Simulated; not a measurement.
# Simulated STM of Fe(100)-(2x1)-I, hollow site, part 3 of 5

What would an STM show on Fe(100)-(2x1)-I, hollow site at several biases?

Plane-wave DFT, PBEsol, built-in PAW (the session's first sound run).

So far, work function, upper face (eV): step 2 (relaxing the slab) 3.53.

### Step 3. Band densities for the images (continued)

Level of this step: plane-wave DFT, PBEsol, built-in PAW; Tersoff-Hamann images.

Band density in the ca plane at fractional y = 0.500, with atoms of Fe and I within 0.2 Å of it.

Values in units of 1e-1 Å⁻³, 8 rows by 16 columns, each cell a mean:
```
0.1 0.2 0.3 0.3 0.1 0.3 0.3 0.1 0.1 0.0 0.0 0.0 0.0 0.0 0.0 0.0
0.1 0.2 2.9 5.1 0.2 5.2 2.9 0.1 0.1 0.0 0.0 0.0 0.0 0.0 0.0 0.0
0.1 0.2 1.9 3.1 0.2 3.2 2.0 0.1 0.1 0.0 0.0 0.0 0.0 0.0 0.0 0.0
0.1 0.2 0.2 0.1 0.1 0.1 0.1 0.1 0.1 0.0 0.0 0.0 0.0 0.0 0.0 0.0
0.1 0.2 0.3 0.3 0.1 0.3 0.3 0.1 0.1 0.1 0.1 0.0 0.0 0.0 0.0 0.0
0.1 0.1 3.1 5.5 0.2 6.5 2.5 0.1 0.2 0.1 0.1 0.0 0.0 0.0 0.0 0.0
0.1 0.2 2.0 3.3 0.2 3.8 1.7 0.1 0.2 0.1 0.1 0.0 0.0 0.0 0.0 0.0
0.1 0.2 0.2 0.1 0.1 0.1 0.2 0.1 0.1 0.1 0.0 0.0 0.0 0.0 0.0 0.0
```
Columns run along c (16.0 Å, from fractional 0.28 to 0.93 of the cell), rows up along a (5.7 Å). Atoms in or near the plane, at fractional coordinates: Fe at (0.40, 0.25), Fe at (0.40, 0.75), Fe at (0.51, 0.25), Fe at (0.52, 0.75), I at (0.65, 0.25).

By hand: a state at energy E under a flat barrier decays with κ = 0.512 √(barrier in eV) Å⁻¹. For the window at +0.2 V the mean barrier is 3.55 − (+0.10) = 3.45 eV, so κ = 0.95 Å⁻¹ for states at the zone centre; the fit gives 1.06 Å⁻¹. It is larger, as for states with momentum along the surface, which decay faster.

Over the biases and setpoints the corrugation runs from 0.54 to 1.5 Å.

### Step 4. Another functional: hamiltonian.xc = "r2scan"

This step: plane-wave DFT, r2SCAN, built-in PAW; Tersoff-Hamann images, but for the change named below.

The geometry is kept and the functional is r2SCAN; other changes against the main runs: but for the change named below files and cutoff 420 → 500.

input.yaml reads:

```yaml
crystal:
  lattice:
    - [5.74, 0.0, 0.0]
    - [0.0, 2.87, 0.0]
    - [0.0, 0.0, 24.6160101279]
  atoms:
    - { symbol: Fe, position: [0.0, 0.0, 0.3453037253], spin: 2.5 }
    - { symbol: Fe, position: [0.5, 0.0, 0.3453037253], spin: 2.5 }
    - { symbol: Fe, position: [0.25, 0.5, 0.403599119], spin: 2.5 }
    - { symbol: Fe, position: [0.75, 0.5, 0.403599119], spin: 2.5 }
    - { symbol: Fe, position: [-0.0024317966, 0.0, 0.4588133172], spin: 2.5 }
    - { symbol: Fe, position: [0.5024317966, 0.0, 0.4588133172], spin: 2.5 }
    - { symbol: Fe, position: [0.25, 0.5, 0.5129764935], spin: 2.5 }
    - { symbol: Fe, position: [0.75, 0.5, 0.5158456819], spin: 2.5 }
    - { symbol: Fe, position: [0.003493882, 0.0, 0.5686607474], spin: 2.5 }
    - { symbol: Fe, position: [0.496506118, 0.0, 0.5686607474], spin: 2.5 }
    - { symbol: I, position: [0.25, 0.5, 0.6470637875] }
magnetization:
  spin_polarized: true
kpoints:
  mp_grid: { grid: [10, 20, 1] }
hamiltonian:
  xc: r2scan
scf:
  occupations: { method: fermi_dirac, width: 0.05 }
  convergence: { dr2_threshold: 1.0e-09 }
  n_extra_bands: 23
efield:
  axis: 3
  dipole_correction: true
  ramp_position: 0.97
  ramp_width: 0.06
output:
  band_densities: [{ e_range: [-0.7, 0] }, { e_range: [0, 0.7] }]
  write_potential: true
  write_density: true
  volumetric_format: npy
```

On the command line:

```
> dft run input.yaml --threads 8 --pin off --max-ram 12288MiB --backend cpu --events-out ev --progress --plain --runs-dir out
```

Numbers of over 12 decimals in the logs are rounded to 6 here.

What it wrote:

```text
[...]
Crystal: 11 atoms, lattice volume = 405.519 Å³
Basis set: ecut = 500 eV, 10335 PW (Γ), exchange–correlation on 180×96×720 points (64 copies of the dense FFT grid, shifted against one another)
Bands: 112, of which v1, the nominal top of the filled ones, is band 89 counted from 1 (88 counted from 0)
Symmetry: 4 space group operations
k-points: 66 of 200
[...]
Starting moments: Σ|m| = 25 μB on 10 of 11 sites
[...]
SCF iter   1: F=—  HF=-52377.074167 eV  |F-HF|=—  |Δ(HF+E_count)|=         —  Δρ=4.70e-2 (↑2.63e-2 ↓4.70e-2)  dr2=5.84e1  dr2_τ=1.21e-1  dr2_m=4.13e0  M=26.354 μB ∫|m|=26.915 μB  β_m=1.00  ethr=3.10e-3  p=-0.000 e·Å  D=-4.23e-8 V/Å  ΔV_dip=0.00 eV  dr2_dipole=5.37e0  V_vac-E_F(+/−)=7.17/7.17 eV  ⟨swp⟩=9.1  Hψ=76242  notcnv=0  defer=67
[...]
SCF iter  26: F=-52382.294950 eV  HF=-52382.294950 eV  |F-HF|=5.24e-10  |Δ(HF+E_count)|=  6.55e-11  Δρ=1.44e-7 (↑4.66e-8 ↓1.44e-7)  dr2=2.34e-10  dr2_τ=7.90e-13  dr2_m=1.12e-11  M=28.109 μB ∫|m|=30.692 μB  ethr=1.00e-12  p=0.036 e·Å  D=1.61e-2 V/Å  ΔV_dip=-0.40 eV  dr2_dipole=5.65e-12  V_vac-E_F(+/−)=3.36/3.76 eV  ⟨swp⟩=4.7  Hψ=24649  notcnv=0
SCF 1 converged in 26 iterations: F = -52382.294950 eV  dr2 = 2.34e-10
[...]
this state was not tested for a lower state beside it, because the mixer in use, unlike msr1, does not test its closes by its own steps (another_mixer; see scf.mixing.algorithm and scf.lower_state_search)
[...]
SCF converged after 26 iterations
an eigenvalue changed by more than its tolerance at an iteration that met the thresholds in force, so the SCF went on 2 times, its first undamped step at iteration 22: the last check found none over its tolerance
Magnetization: 28.1091 μB (102.5545 up, 74.4455 down)
Absolute magnetization: 30.6987 μB (∫|ρ↑−ρ↓|, with the PAW one-centre terms)
[...]
Per-site moments (μB) at R_I (Å): [(3.237985, 1.025266), (3.237985, 1.025266), (2.753338, 1.010920), (2.730904, 1.004154), (2.746022, 1.004154), (2.746022, 1.004154), (2.707590, 1.005040), (2.674853, 0.999124), (2.952423, 0.999124), (2.952423, 0.999124), (0.020964, 1.151021)]
Free energy (F): -52382.294950 eV
[...]
Internal energy: -52382.245656 eV  (E = F + TS)
E sigma→0 (E₀):  -52382.270303 eV
Entropy (-TS):   -0.049294 eV (-4.481 meV/atom)
Fermi energy:    3.946319 eV
Dipole field:    D = 0.016128 V/Å  (p = 0.036144 e·Å, saw-weighted, corrected)
Work function:   Φ+ = 3.3615 eV   Φ− = 3.7585 eV
[...]
--- Band table (eV; the first three rows and the last of 132) ---
  k-point 0 ↑: bands = [... 85 lower, 1.6301, 1.6509, 1.7332, 1.8343, 1.9736, 1.9800, 2.0627, 2.0839, ... 19 higher]
  k-point 1 ↑: bands = [... 85 lower, 1.6484, 1.6809, 1.8048, 1.8436, 1.9733, 1.9765, 2.0531, 2.0961, ... 19 higher]
  k-point 2 ↑: bands = [... 85 lower, 1.6478, 1.7392, 1.8680, 1.9581, 1.9772, 1.9806, 2.0272, 2.1270, ... 19 higher]
  k-point 65 ↓: bands = [... 85 lower, 5.5465, 5.6795, 5.8251, 6.1360, 6.2478, 6.2505, 6.2612, 6.3180, ... 19 higher]
--- Band densities, each state counted as filled ---
  window                                       electrons  max residual (eV)  cut levels
  e_range: [-0.7, 0]                 1.210000 + 4.135000             1.0e-5           0
  e_range: [0, 0.7]                  1.110000 + 5.135000             9.4e-6           0
```

It took 15 min on 8 threads of Arm Neoverse V2, shared host; peak memory 8.4 GiB.

This step gave:

| Quantity | Value |
| --- | --- |
| energy at zero smearing | -52382.2703 eV |
| total moment | 28.11 μB |
| work function, upper face | 3.361 eV |
| work function, lower face | 3.758 eV |
| dipole along the normal | 0.03614 e·Å |
| decay constant at -0.7 V | 1.125 Å⁻¹ |
| decay constant at +0.7 V | 1.055 Å⁻¹ |
| step between the vacuum levels | -0.3970 eV |

Tip height over the top atom over a1 and a2. Constant current at the density 6.876e-05 e/Å^3, sample bias -0.7 V.

Ten even steps from '_' (1.71 Å) to '@' (3.39 Å):
```
**##%%%%@@@@@@@@%%%%##**++--::__________::==++
**##%%%%@@@@@@@@%%%%##**++==::__________::==++
**##%%%%@@@@@@@@@@%%##**++==::________..::==**
**##%%@@@@@@@@@@@@%%####++==::________..::==**
**##%%@@@@@@@@@@@@%%%%##++==::..______..--==**
**##%%@@@@@@@@@@@@%%%%##**==::..______..--==**
##%%%%@@@@@@@@@@@@%%%%##**==::..______..--++**
##%%%%@@@@@@@@@@@@%%%%##**==--..______..--++**
##%%%%@@@@@@@@@@@@@@%%##**==--..______..--++**
##%%%%@@@@@@@@@@@@@@%%##**++--..______::--++**
##%%%%@@@@@@@@@@@@@@%%##**++--..______::--++**
##%%%%@@@@@@@@@@@@@@%%##**++--..______::--++**
##%%%%@@@@@@@@@@@@@@%%##**++--..______::--++**
##%%%%@@@@@@@@@@@@@@%%##**++--..______::--++**
##%%%%@@@@@@@@@@@@@@%%##**==--..______..--++**
##%%%%@@@@@@@@@@@@%%%%##**==--..______..--++**
##%%%%@@@@@@@@@@@@%%%%##**==::..______..--++**
**##%%@@@@@@@@@@@@%%%%##**==::..______..--==**
**##%%@@@@@@@@@@@@%%%%##++==::..______..--==**
**##%%@@@@@@@@@@@@%%####++==::________..::==**
**##%%%%@@@@@@@@@@%%##**++==::________..::==**
**##%%%%@@@@@@@@%%%%##**++==::__________::==++
**##%%%%@@@@@@@@%%%%##**++--::__________::==++
**##%%%%@@@@@@@@%%%%##**++--::__________::==++
```
Columns: a1 from 0 to 0.978; rows upwards: a2 from 0 to 0.958.

Tip height over the top atom over a1 and a2. Constant current at the density 7.020e-05 e/Å^3, sample bias -0.7 V, tip polarisation 0.4 along the up spin.

Values in Å, 12 rows by 16 columns, each cell a mean:
```
2.87 3.05 3.19 3.26 3.27 3.23 3.14 2.96 2.73 2.35 1.97 1.73 1.71 1.89 2.31 2.65
2.89 3.08 3.21 3.28 3.29 3.25 3.16 2.99 2.77 2.39 2.01 1.76 1.74 1.94 2.35 2.68
2.93 3.11 3.24 3.31 3.32 3.28 3.19 3.02 2.81 2.45 2.08 1.80 1.77 2.00 2.41 2.73
2.97 3.14 3.27 3.34 3.35 3.31 3.22 3.05 2.85 2.50 2.13 1.84 1.81 2.06 2.47 2.77
2.99 3.16 3.29 3.36 3.37 3.33 3.24 3.08 2.88 2.54 2.18 1.87 1.85 2.10 2.50 2.80
3.01 3.17 3.30 3.36 3.38 3.34 3.25 3.09 2.89 2.55 2.20 1.89 1.86 2.12 2.52 2.81
3.00 3.17 3.30 3.36 3.38 3.34 3.25 3.09 2.89 2.55 2.19 1.88 1.86 2.11 2.51 2.81
2.98 3.15 3.28 3.35 3.36 3.32 3.23 3.07 2.86 2.52 2.16 1.86 1.83 2.08 2.49 2.79
2.95 3.13 3.26 3.32 3.34 3.30 3.21 3.04 2.83 2.48 2.11 1.82 1.80 2.03 2.44 2.75
2.91 3.09 3.23 3.29 3.31 3.27 3.18 3.00 2.79 2.42 2.04 1.78 1.75 1.97 2.38 2.71
2.88 3.06 3.20 3.27 3.28 3.24 3.15 2.97 2.75 2.37 1.99 1.74 1.72 1.91 2.33 2.66
2.86 3.05 3.19 3.26 3.27 3.23 3.13 2.95 2.73 2.34 1.96 1.72 1.70 1.89 2.30 2.64
```
Columns: a1 from 0 to 0.978; rows upwards: a2 from 0 to 0.958.

Tip height over the top atom over a1 and a2. Constant current at the density 5.489e-05 e/Å^3, sample bias +0.7 V.

Ten even steps from '_' (2.56 Å) to '@' (3.24 Å):
```
++##%%@@@@@@@@@@@@%%##**==--::..____....::--++
++##%%@@@@@@@@@@@@%%##**==--::..____....::--++
++##%%@@@@@@@@@@@@%%##**==--::..______..::--++
++##%%@@@@@@@@@@@@%%##**==--::..______..::--++
++##%%@@@@@@@@@@@@%%##**==--::..______..::--++
++##%%@@@@@@@@@@@@%%##**==--::..______..::--++
++**%%@@@@@@@@@@@@%%##**==--..________..::--==
++**%%@@@@@@@@@@@@%%##++==--..________..::--==
++**%%%%@@@@@@@@@@%%##++==::..__________::--==
++**%%%%@@@@@@@@@@%%##++==::..__________..--==
++**%%%%@@@@@@@@@@%%##++==::..__________..--==
++**%%%%@@@@@@@@@@%%##++==::..__________..--==
++**%%%%@@@@@@@@@@%%##++==::..__________..--==
++**%%%%@@@@@@@@@@%%##++==::..__________..--==
++**%%%%@@@@@@@@@@%%##++==::..__________::--==
++**%%@@@@@@@@@@@@%%##++==--..________..::--==
++**%%@@@@@@@@@@@@%%##**==--..________..::--==
++##%%@@@@@@@@@@@@%%##**==--::..______..::--++
++##%%@@@@@@@@@@@@%%##**==--::..______..::--++
++##%%@@@@@@@@@@@@%%##**==--::..______..::--++
++##%%@@@@@@@@@@@@%%##**==--::..______..::--++
++##%%@@@@@@@@@@@@%%##**==--::..____....::--++
++##%%@@@@@@@@@@@@%%##**==--::..____....::--++
++##%%@@@@@@@@@@@@%%##**==--::..____....::--++
```
Columns: a1 from 0 to 0.978; rows upwards: a2 from 0 to 0.958.

Tip height over the top atom over a1 and a2. Constant current at the density 5.500e-05 e/Å^3, sample bias +0.7 V, tip polarisation 0.4 along the up spin.

Ten even steps from '_' (2.48 Å) to '@' (3.29 Å):
```
++**##%%%%@@@@@@%%##**++==--..________..::--==
++**##%%%%@@@@@@%%##**++==--..________..::--==
++**##%%@@@@@@@@%%##**++==--..________..::--==
++**##%%@@@@@@@@%%%%##++==--..________..::--==
++**##%%@@@@@@@@%%%%##++==--..________..::--==
++**##%%@@@@@@@@%%%%##**==--..________..::--++
++##%%%%@@@@@@@@@@%%##**==--..________..::--++
++##%%%%@@@@@@@@@@%%##**==--..________..::--++
++##%%@@@@@@@@@@@@%%##**==--..________..::--++
++##%%@@@@@@@@@@@@%%##**==--..________..::--++
++##%%@@@@@@@@@@@@%%##**==--..________..::--++
++##%%@@@@@@@@@@@@%%##**==--..________..::--++
++##%%@@@@@@@@@@@@%%##**==--..________..::--++
++##%%@@@@@@@@@@@@%%##**==--..________..::--++
++##%%@@@@@@@@@@@@%%##**==--..________..::--++
++##%%%%@@@@@@@@@@%%##**==--..________..::--++
++##%%%%@@@@@@@@@@%%##**==--..________..::--++
++**##%%@@@@@@@@%%%%##**==--..________..::--++
++**##%%@@@@@@@@%%%%##++==--..________..::--==
++**##%%@@@@@@@@%%%%##++==--..________..::--==
++**##%%@@@@@@@@%%##**++==--..________..::--==
++**##%%%%@@@@@@%%##**++==--..________..::--==
++**##%%%%@@@@@@%%##**++==--..________..::--==
++**##%%%%@@@@@@%%##**++==--....______..::--==
```
Columns: a1 from 0 to 0.978; rows upwards: a2 from 0 to 0.958.

Site moment by atom:

```
atom  site moment (μB)
 Fe1              3.24
 Fe2              3.24
 Fe3              2.75
 Fe4              2.73
 Fe5              2.75
 Fe6              2.75
 Fe7              2.71
 Fe8              2.67
 Fe9              2.95
Fe10              2.95
 I11              0.02
```

The work function comes to 3.36 eV, -0.19 eV from the first level.

(Part 3 of 5 ends here.)

[Logs are printed without paths, hosts, clocks, repeated set-up lines and the standing remarks that a program may print on its own settings, such as how far it seeks lower states.]

[Hosts, paths, dates, database ids (printed as entryN), source tags and the programs' standing remarks are cut or masked in the printed files.]
